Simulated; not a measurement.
**Stretching the Ag chain started as a zigzag**

Aim: how do moment and conductance of the Ag chain started as a zigzag follow its length?

Program: an electronic-structure code. Level of theory: DFT PBE, plane waves, PAW; relaxation of a chain's period, in the first sound run; inputs show where later runs differ. Results are calculated unless marked as measured.

## 1. Set-up

The cell holds 2 atoms: 2 Ag. Its edges and angles: a = 9.000 Å, b = 7.500 Å, c = 4.865 Å, α = 90.0°, β = 90.0°, γ = 90.0°. Vacuum lies along a and b. The structure's axis is c.

## 2. The relaxed wire

Band widths follow the bond lengths, so the chain is relaxed first. The atoms and the third cell vector are free; the box across stays fixed as vacuum. Moments are seeded so that a magnetic state can form if it lies lower. A Fermi-Dirac smearing is set since the result may be a metal. The pressure printed is a third of the stress's trace over the whole box, vacuum included; only the stress along the axis is relaxed.

input.yaml reads:

```yaml
crystal:
  lattice:
    - [9.0, 0.0, 0.0]
    - [0.0, 7.5, 0.0]
    - [0.0, 0.0, 4.8650412367]
  atoms:
    - { symbol: Ag, position: [0.428144769, 0.5, 0.0], spin: 0.5 }
    - { symbol: Ag, position: [0.571855231, 0.5, 0.5], spin: 0.5 }
magnetization:
  spin_polarized: true
kpoints:
  mp_grid: { grid: [1, 1, 17] }
scf:
  occupations: { method: fermi_dirac, width: 0.05 }
hamiltonian:
  xc: pbe
relax:
  cell: { fix: [a, b, alpha, beta, gamma] }
  max_steps: 60
```

Started as:

```bash
> dft run input.yaml --threads 4 --pin off --max-ram 8192MiB --backend cpu --events-out ev --progress --plain --runs-dir out
```

Numbers of over 12 decimals in the logs are rounded to 6 here.

Output:

```text
Engine: dft, aarch64-unknown-linux-gnu
Pseudopotentials: kind: paw
Pseudopotential: Ag, paw, valence charge 19, recommended cutoff 420 eV (normal), Ag.paw
Functional definition: PBE
  parameter kappa = 0.804
  parameter beta = 0.066725
  exchange = pbe_x(kappa = kappa, mu = beta*pi^2/3)
  correlation = pbe_c(beta = beta)
Crystal: 2 atoms, lattice volume = 328.390 Å³
Basis set: ecut = 420 eV, 6395 PW (Γ), exchange–correlation on 128×108×72 points (8 copies of the dense FFT grid, shifted against one another)
Bands: 24, of which v1, the nominal top of the filled ones, is band 19 counted from 1 (18 counted from 0)
Symmetry: 8 space group operations
Space group: Pmma (ITA 51), of the structure as read, at distance tolerance 6.9e-5 Å
Magnetic group: BNS 51.289 (UNI 387), of the structure as read, at distance tolerance 6.9e-5 Å
k-points: 9 of 17
Non-local potential: Ag, projectors of the file, l = 0: 3, l = 1: 2, l = 2: 2, l = 3: 1
PAW form: soft (Blöchl's): semilocal exchange-correlation on the pseudo side does not see the compensation charge
PAW one-centre angular grid: Ag, 590 points (default); XC on 64 Gauss nodes
Initial density: superposition of atomic densities (neutral atoms: chi_scale 0, normalization atom)
Starting moments: Σ|m| = 1 μB on 2 of 2 sites
Initial wavefunctions: pseudopotential atomic-orbital guess
Functional: x = pbe(κ = 0.804, μ = 0.219515), c = pbe(β = 0.066725)
iter 1 solved again at ethr=9.47e-4 eV; its pass at ethr=3.10e-3 eV (dr2=3.60e-1 eV) is discarded
SCF iter   1: F=—  HF=-15178.540073 eV  |F-HF|=—  |Δ(HF+E_count)|=         —  Δρ=1.40e-2 (↑1.40e-2 ↓8.80e-3)  dr2=3.82e-1  dr2_m=3.58e-1  M=0.011 μB ∫|m|=0.088 μB  β_m=0.30  ethr=9.47e-4  ⟨swp⟩=1.0  Hψ=2517  notcnv=0
eigensolver tolerance schedule calibrated: the retry pair's looser diagonalisation under-reported the residual by θ = 0.06 (0.11/decade); ethr = c·dr2/N_el runs at the constant in force after the calibration composes with the one it found (an armed cap, an earlier calibration), c = 7.6e-2
preconditioner: auto → Resta (q_TF=auto, 1.905 Å⁻¹)  ε∞=3.3  [insulator: Δε(μ)=0.296 eV  Ē_g=6.404 eV  σ=0.050 eV  W_gap=0.90  n_scr=42 (ndim 8)  ℏωp=9.6 eV  f_vac=0.731  D(μ)=0.24/eV (n_scr^D=0)  ε∞_Penn≈3.3  vacuum switching on, ρ_ref=3.0e-3 e/Å³]
spin=Collinear: Resta preconditioning applied to the charge; magnetization (m = ρ↑ − ρ↓) channel mixes plain (no charge-response kernel on spin).
SCF iter   2: F=—  HF=-15178.507665 eV  |F-HF|=—  |Δ(HF+E_count)|=   3.24e-2  Δρ=8.87e-3 (↑8.87e-3 ↓7.37e-3)  dr2=1.26e-1  dr2_m=1.85e-1  M=0.006 μB ∫|m|=0.067 μB  β_m=0.30  ethr=7.67e-4  ⟨swp⟩=2.8  Hψ=707  notcnv=0
SCF iter   3: F=—  HF=-15178.500483 eV  |F-HF|=—  |Δ(HF+E_count)|=   7.18e-3  Δρ=6.10e-3 (↑5.35e-3 ↓6.10e-3)  dr2=1.54e-2  dr2_m=9.61e-2  M=0.004 μB ∫|m|=0.049 μB  β_m=0.30  ethr=2.52e-4  ⟨swp⟩=2.0  Hψ=786  notcnv=0  defer=6
SCF iter   4: F=—  HF=-15178.509488 eV  |F-HF|=—  |Δ(HF+E_count)|=   9.01e-3  Δρ=4.13e-3 (↑4.13e-3 ↓4.03e-3)  dr2=1.81e-3  dr2_m=4.96e-2  M=0.002 μB ∫|m|=0.037 μB  β_m=0.30  ethr=3.09e-5  ⟨swp⟩=2.0  Hψ=681  notcnv=0  defer=6
SCF iter   5: F=—  HF=-15178.515132 eV  |F-HF|=—  |Δ(HF+E_count)|=   5.64e-3  Δρ=2.94e-3 (↑2.92e-3 ↓2.94e-3)  dr2=2.73e-4  dr2_m=2.57e-2  M=0.002 μB ∫|m|=0.028 μB  β_m=0.30  ethr=3.63e-6  ⟨swp⟩=2.4  Hψ=677  notcnv=0  defer=6
SCF iter   6: F=—  HF=-15178.517876 eV  |F-HF|=—  |Δ(HF+E_count)|=   2.74e-3  Δρ=2.12e-3 (↑2.12e-3 ↓2.10e-3)  dr2=6.67e-5  dr2_m=1.34e-2  M=0.001 μB ∫|m|=0.021 μB  β_m=0.30  ethr=5.47e-7  ⟨swp⟩=2.0  Hψ=618  notcnv=0  defer=6
SCF iter   7: F=—  HF=-15178.519250 eV  |F-HF|=—  |Δ(HF+E_count)|=   1.37e-3  Δρ=1.53e-3 (↑1.51e-3 ↓1.53e-3)  dr2=2.77e-6  dr2_m=6.96e-3  M=0.001 μB ∫|m|=0.016 μB  β_m=0.30  ethr=1.34e-7  ⟨swp⟩=2.0  Hψ=673  notcnv=0  defer=6
Mixer restart at iter 7: flushing history
spin-set hold released at iteration 7 (site moments contracting): the magnetisation degrees of freedom join the quasi-Newton model from the next iteration; the mixer history was flushed
SCF iter   8: F=—  HF=-15178.519959 eV  |F-HF|=—  |Δ(HF+E_count)|=   7.09e-4  Δρ=1.10e-3 (↑1.10e-3 ↓1.10e-3)  dr2=1.14e-6  dr2_m=3.63e-3  M=0.000 μB ∫|m|=0.012 μB  β_m=0.65  ethr=5.55e-9  ⟨swp⟩=3.1  Hψ=976  notcnv=0  defer=6
SCF iter   9: F=—  HF=-15178.520723 eV  |F-HF|=—  |Δ(HF+E_count)|=   7.64e-4  Δρ=2.25e-5 (↑1.32e-5 ↓2.25e-5)  dr2=6.25e-7  dr2_m=8.51e-7  M=-0.000 μB ∫|m|=0.001 μB  β_m=0.71  ethr=2.30e-9  ⟨swp⟩=3.0  Hψ=964  notcnv=0  defer=6
SCF iter  10: F=—  HF=-15178.520720 eV  |F-HF|=—  |Δ(HF+E_count)|=   2.37e-6  Δρ=1.08e-5 (↑1.08e-5 ↓4.94e-6)  dr2=2.66e-7  dr2_m=1.38e-7  M=-0.000 μB ∫|m|=0.000 μB  β_m=0.70  ethr=1.25e-9  ⟨swp⟩=2.0  Hψ=764  notcnv=0  defer=6
SCF iter  11: F=—  HF=-15178.520720 eV  |F-HF|=—  |Δ(HF+E_count)|=   1.51e-7  Δρ=4.81e-6 (↑2.53e-6 ↓4.81e-6)  dr2=3.93e-8  dr2_m=3.39e-8  M=-0.000 μB ∫|m|=0.000 μB  β_m=0.74  ethr=2.01e-10  ⟨swp⟩=2.2  Hψ=1602  notcnv=0
SCF iter  12: F=—  HF=-15178.520720 eV  |F-HF|=—  |Δ(HF+E_count)|=   5.84e-8  Δρ=1.14e-6 (↑6.42e-7 ↓1.14e-6)  dr2=2.15e-9  dr2_m=2.01e-9  M=-0.000 μB ∫|m|=0.000 μB  β_m=0.87  ethr=7.88e-11  ⟨swp⟩=3.7  Hψ=1287  notcnv=0
SCF iter  13: F=-15178.520720 eV  HF=-15178.520720 eV  |F-HF|=2.91e-11  |Δ(HF+E_count)|=   3.82e-9  Δρ=1.44e-7 (↑8.81e-8 ↓1.44e-7)  dr2=4.50e-11  dr2_m=3.25e-11  M=-0.000 μB ∫|m|=0.000 μB  ethr=4.32e-12  ⟨swp⟩=3.0  Hψ=1040  notcnv=0
WARN: the starting moments were not kept: the SCF closed with an absolute magnetisation of 6.6e-6 μB, where they sum to 1 μB in size (2 sites). That is at most 0.1 of that sum. Measured as dr2_m measures the in/out step, that magnetisation stands 5.2e-12 eV from none, at or under the dr2_threshold of 1.0e-7 eV: it is no larger than a step whose dr2_m would equal this threshold. The system may hold no moment; this SCF [...]
SCF 1 converged in 13 iterations: F = -15178.520720 eV  dr2 = 4.50e-11
  greatest PAW one-centre occupation: 1.000 electrons in one spin orbital (limit 2), on the Ag atom at site 1 (counted from 0), in its partial waves of l = 0
relax step   1: F+E_penalty+E_count = -15178.52072041 eV  Δ(F+E_penalty+E_count) = +0.000e0 eV  max|allowed force component| = 3.588e-1 eV/Å  Δτ_max = 0.0000 Å  P = -0.476 GPa  Ω = 328.390 Å³  fix = [a, b, alpha, beta, gamma]  reactions: a -0.269, b -0.130 GPa  (13 SCF iters, dr2 threshold 1.00e-7 eV, accepted)
Crystal: 2 atoms, lattice volume = 322.908 Å³
Basis set: ecut = 420 eV, 6277 PW (Γ), exchange–correlation on 128×108×72 points (8 copies of the dense FFT grid, shifted against one another)
[...]
relax step  11: F+E_penalty+E_count = -15179.00316961 eV  Δ(F+E_penalty+E_count) = -1.318e-1 eV  max|allowed force component| = 6.700e-1 eV/Å  Δτ_max = 0.0122 Å  P = +0.052 GPa  Ω = 199.052 Å³  energy of the carried Pulay correction = +1.016e-2 eV  fix = [a, b, alpha, beta, gamma]  reactions: a +1.307, b -0.168 GPa  (9 SCF iters, dr2 threshold 2.00e-7 eV, accepted)
relax step  12: F+E_penalty+E_count = -15179.12497638 eV  Δ(F+E_penalty+E_count) = -1.218e-1 eV  max|allowed force component| = 4.048e-1 eV/Å  Δτ_max = 0.1707 Å  P = -0.235 GPa  Ω = 182.819 Å³  energy of the carried Pulay correction = +1.224e-2 eV  fix = [a, b, alpha, beta, gamma]  reactions: a -0.701, b -0.176 GPa  (10 SCF iters, dr2 threshold 2.00e-7 eV, accepted)
relax step  13: F+E_penalty+E_count = -15178.64420896 eV  Δ(F+E_penalty+E_count) = +4.808e-1 eV  max|allowed force component| = 1.506e0 eV/Å  Δτ_max = 0.1336 Å  P = +4.150 GPa  Ω = 166.439 Å³  energy of the carried Pulay correction = +1.469e-2 eV  fix = [a, b, alpha, beta, gamma]  (10 SCF iters, dr2 threshold 2.00e-7 eV, rejected (line search))
relax step  14: F+E_penalty+E_count = -15179.14152945 eV  Δ(F+E_penalty+E_count) = -1.655e-2 eV  max|allowed force component| = 2.284e-1 eV/Å  Δτ_max = 0.0949 Å  P = +0.011 GPa  Ω = 187.635 Å³  energy of the carried Pulay correction = +1.159e-2 eV  fix = [a, b, alpha, beta, gamma]  reactions: a +0.650, b -0.172 GPa  (10 SCF iters, accepted)
relax step  15: F+E_penalty+E_count = -15179.15330183 eV  Δ(F+E_penalty+E_count) = -1.177e-2 eV  max|allowed force component| = 9.121e-4 eV/Å  Δτ_max = 0.0320 Å  P = +0.029 GPa  Ω = 184.353 Å³  energy of the carried Pulay correction = +1.203e-2 eV  fix = [a, b, alpha, beta, gamma]  reactions: a +0.195, b -0.173 GPa  (9 SCF iters, dr2 threshold 2.00e-7 eV, accepted)
relax step  16: F+E_penalty+E_count = -15179.15332441 eV  Δ(F+E_penalty+E_count) = -2.258e-5 eV  max|allowed force component| = 1.015e-3 eV/Å  Δτ_max = 0.0006 Å  P = +0.008 GPa  Ω = 184.619 Å³  energy of the carried Pulay correction = +1.200e-2 eV  fix = [a, b, alpha, beta, gamma]  reactions: a +0.194, b -0.173 GPa  (6 SCF iters, dr2 threshold 1.07e-8 eV, accepted)
Basis set: ecut = 420 eV, 3663 PW (Γ), exchange–correlation on 128×108×40 points (8 copies of the dense FFT grid, shifted against one another)
Initial wavefunctions: pseudopotential atomic-orbital guess (no wavefunctions were taken with the density)
iter 1 solved again at ethr=3.50e-7 eV; its pass at ethr=3.10e-3 eV (dr2=1.33e-4 eV) is discarded
SCF iter   1: F=—  HF=-15179.150146 eV  |F-HF|=—  |Δ(HF+E_count)|=         —  Δρ=1.30e-4 (↑1.30e-4 ↓1.30e-4)  dr2=1.54e-5  dr2_m=6.01e-12  M=-0.000 μB ∫|m|=0.000 μB  β_m=0.30  ethr=3.50e-7  ⟨swp⟩=3.0  Hψ=2966  notcnv=0
preconditioner: auto → Resta (q_TF=auto, 2.096 Å⁻¹)  ε∞=3.8  [insulator: Δε(μ)=0.352 eV  Ē_g=7.615 eV  σ=0.050 eV  W_gap=0.51  n_scr=22 (ndim 8)  ℏωp=12.8 eV  f_vac=0.672  D(μ)=1.24/eV (n_scr^D=8)  ε∞_Penn≈3.8  vacuum switching on, ρ_ref=4.2e-3 e/Å³]
spin=Collinear: Resta preconditioning applied to the charge; magnetization (m = ρ↑ − ρ↓) channel mixes plain (no charge-response kernel on spin).
SCF iter   2: F=—  HF=-15179.150162 eV  |F-HF|=—  |Δ(HF+E_count)|=   1.64e-5  Δρ=8.85e-5 (↑8.85e-5 ↓8.85e-5)  dr2=6.78e-6  dr2_m=4.32e-12  M=-0.000 μB ∫|m|=0.000 μB  β_m=0.53  ethr=4.06e-8  ⟨swp⟩=3.0  Hψ=868  notcnv=0
SCF iter   3: F=—  HF=-15179.150179 eV  |F-HF|=—  |Δ(HF+E_count)|=   1.72e-5  Δρ=2.17e-5 (↑2.17e-5 ↓2.17e-5)  dr2=3.68e-7  dr2_m=1.52e-12  M=-0.000 μB ∫|m|=0.000 μB  β_m=0.57  ethr=1.78e-8  ⟨swp⟩=2.2  Hψ=680  notcnv=0
SCF iter   4: F=—  HF=-15179.150173 eV  |F-HF|=—  |Δ(HF+E_count)|=   6.19e-6  Δρ=1.81e-6 (↑1.81e-6 ↓1.81e-6)  dr2=5.32e-9  dr2_m=6.68e-13  M=-0.000 μB ∫|m|=0.000 μB  β_m=0.79  ethr=9.69e-10  ⟨swp⟩=2.2  Hψ=738  notcnv=0
SCF iter   5: F=—  HF=-15179.150173 eV  |F-HF|=—  |Δ(HF+E_count)|=   1.52e-8  Δρ=1.05e-7 (↑1.03e-7 ↓1.05e-7)  dr2=7.65e-11  dr2_m=1.65e-13  M=-0.000 μB ∫|m|=0.000 μB  β_m=0.89  ethr=1.40e-11  ⟨swp⟩=2.0  Hψ=770  notcnv=0
SCF iter   6: F=-15179.150173 eV  HF=-15179.150173 eV  |F-HF|=5.46e-11  |Δ(HF+E_count)|=   7.99e-8  Δρ=3.09e-8 (↑2.85e-8 ↓3.09e-8)  dr2=1.25e-11  dr2_m=6.16e-14  M=-0.000 μB ∫|m|=0.000 μB  ethr=1.00e-12  ⟨swp⟩=7.6  Hψ=2123  notcnv=0
the starting moments were not kept: the SCF closed with an absolute magnetisation of 1.4e-6 μB, where they sum to 1 μB in size (2 sites). That is at most 0.1 of that sum. Measured as dr2_m measures the in/out step, that magnetisation stands 1.2e-13 eV from none, at or under the dr2_threshold of 2.0e-11 eV: it is no larger than a step whose dr2_m would equal this threshold.
SCF 17 converged in 6 iterations: F = -15179.150173 eV  dr2 = 1.25e-11
relax step  17: F+E_penalty+E_count = -15179.15017287 eV  Δ(F+E_penalty+E_count) = +3.152e-3 eV  max|allowed force component| = 7.498e-4 eV/Å  Δτ_max = 0.0000 Å  P = -0.006 GPa  Ω = 184.619 Å³  fix = [a, b, alpha, beta, gamma]  reactions: a +0.184, b -0.186 GPa  stress off target by 1.53e-2 GPa on what of the cell is left free  SCF on the basis re-selected at this cell (its energy is not comparable with the rows above)  (6 SCF iters)
basis re-selected at this cell: Δ(F+E_penalty+E_count) = +3.152e-3 eV, ΔP = -0.014 GPa vs the last step (what re-selecting the basis moved, of the pressure what is left beyond the Pulay correction that the steps carried, after the strain that the cell walked since its last selection, with what the two solves' SCF thresholds leave and, on support functions, any second-order correction that the steps lacked; it is no measure of the basis error at this ecutwfc). The dense FFT grid was sized anew with the basis: this SCF ran on 64×54×20 points, the steps before it on 64×54×36, so part of this shift can come from that change (see relax.cell in the input reference). [rest of the remark cut]
SCF converged after 6 iterations
Magnetization: -0.0000 μB (19.0000 up, 19.0000 down)
Absolute magnetization: 0.0000 μB (∫|ρ↑−ρ↓|, with the PAW one-centre terms)
Spin contamination: 0.0000 ħ² per cell (⟨S²⟩ above its minimum at these occupations)
Per-site moments (μB) at R_I (Å): [(-1.2896144898691408e-7, 1.128229), (-1.2896144895300553e-7, 1.128229)]
Free energy (F): -15179.150173 eV
Harris-Foulkes:  -15179.150173 eV  (|F-HF|=5.46e-11)
Internal energy: -15179.141111 eV  (E = F + TS)
E sigma→0 (E₀):  -15179.145642 eV
Entropy (-TS):   -0.009062 eV (-4.531 meV/atom)
Fermi energy:    -0.373745 eV
--- Per-component energies (eV) ---
  E_band       = -1111.668628
  E_kinetic    = 1055.945117
  E_local      = -13274.736325  (includes V_loc(G=0)·N_el)
  E_nonlocal   = 162.174125
  E_hartree    = 6119.571182
  E_xc         = -366.807785
  E_vxc        = -465.468539  (∫ρ·V_xc dr)
  E_paw        = -7807.164144  (= ΣΔE_a)
  E_vpaw       = -828.726389  (= ΣTr[D̂ρ^β])
  E_aug_tail   = 0.000615  (compensation charges beyond the density's cutoff)
  E_ewald      = -1068.123895
  E_smearing   = -0.009062  (= −TS)
  E_closure    = 0.000000  (closes the sum)
  Σ components = -15179.150173   (vs F -15179.150173, Δ=0.00e0)
--- Forces (eV/Å), atoms counted from 1 ---
  atom   1  Ag     0.00074975     0.00000000     0.00000000
  atom   2  Ag    -0.00074975     0.00000000     0.00000000
  max |Σ_I F_I| component: 1.08e-19 eV/Å
--- Stress (GPa, compression-positive) ---
        0.183777       0.000000       0.000000
        0.000000      -0.185626       0.000000
        0.000000       0.000000      -0.015282
  P = ⅓ Tr σ = -0.0057 GPa (-0.057 kbar)
--- Relaxed structure (16 steps of the walk, 15 accepted, 1 SCFs on fresh bases) ---
  F+E_penalty+E_count = -15179.15017287 eV   max|allowed force component| = 7.498e-4 eV/Å   (the final SCF, on the basis selected at the relaxed cell)
  cell:  # Å, volume = 184.6193 Å³
    - [9.0, 0.0, 0.0]
    - [0.0, 7.5, 0.0]
    - [0.0, 0.0, 2.735101]
  atoms:
    - { symbol: Ag, position: [0.366665, 0.5, 0.0] }
    - { symbol: Ag, position: [0.633335, 0.5, 0.5] }
```

Wall time 36 s (4 threads of Arm Neoverse V2, shared host); peak memory 0.61 GiB.

Step by step:

```
step  energy less that of the first step (eV)  largest force component (eV/Å)  pressure (GPa)  volume (Å³)
   1                                   0.0000                          0.3588           -0.48       328.39
   2                                  -0.0510                          0.0526           -0.22       322.91
   3                                  -0.0611                          0.0979           -0.07       317.24
   4                                  -0.0722                          0.0943           -0.05       310.72
   5                                  -0.0916                          0.0147           -0.09       294.30
   6                                  -0.1016                          0.0707           -0.16       278.28
   7                                  -0.1123                          0.0602           -0.16       262.27
   8                                  -0.1265                          0.0937           -0.24       246.66
   9                                  -0.2024                          0.1099           -0.42       231.02
  10                                  -0.3507                          0.1348           -0.66       215.12
  11                                  -0.4824                          0.6700            0.05       199.05
  12                                  -0.6043                          0.4048           -0.23       182.82
  13                                  -0.1235                          1.5056            4.15       166.44
  14                                  -0.6208                          0.2284            0.01       187.64
  15                                  -0.6326                          0.0009            0.03       184.35
  16                                  -0.6326                          0.0010            0.01       184.62
 17*                                  -0.6295                          0.0008           -0.01       184.62
```

Relaxation steps marked * repeat the geometry before them on a plane-wave basis chosen anew for their cell, so energy and pressure can jump there. Relaxation step 13 was tried and not accepted.

The run keeps the 8 symmetry operations that it works with, so distortions that break them were not tested.

```
cell as run  before  after   change
      c (Å)   4.865  2.735  -43.8 %
```

The atoms that moved most (Å, along periodic axes as changes of fractional coordinates times the final cell, across vacuum about the mean position):

```
atom      dx     dy     dz  length
 Ag1  -0.553  0.000  0.000   0.553
 Ag2   0.553  0.000  0.000   0.553
```

Final coordinates:

```cif
data_structure
_symmetry_space_group_name_H-M 'P 1'
_symmetry_Int_Tables_number 1
_cell_length_a 9.0000
_cell_length_b 7.5000
_cell_length_c 2.7351
_cell_angle_alpha 90.000
_cell_angle_beta 90.000
_cell_angle_gamma 90.000
_cell_volume 184.62
loop_
_atom_site_label
_atom_site_type_symbol
_atom_site_fract_x
_atom_site_fract_y
_atom_site_fract_z
_atom_site_occupancy
Ag1 Ag 0.36667 0.50000 0.00000 1
Ag2 Ag 0.63333 0.50000 0.50000 1
```

This step gave:

```
energy at zero smearing    : -15179.1456 eV
cell length along the wire : 2.735 Å
```

The cell's length comes to 2.735 Å with no moment. That is -44 % against the start, more than a small adjustment.

The cell shrank by 43.8 % in its periodic edges. First to last step the energy falls by 0.629 eV, across changes of basis; the largest move, 0.55 Å, is that of Ag1 and 1 other atom alike.

(Part 1 of 4 ends here.)

[Logs are printed without paths, hosts, clocks, repeated set-up lines and the standing remarks that a program may print on its own settings, such as how far it seeks lower states.]

[Hosts, paths, dates, database ids (printed as entryN), source tags and the programs' standing remarks are cut or masked in the printed files.]
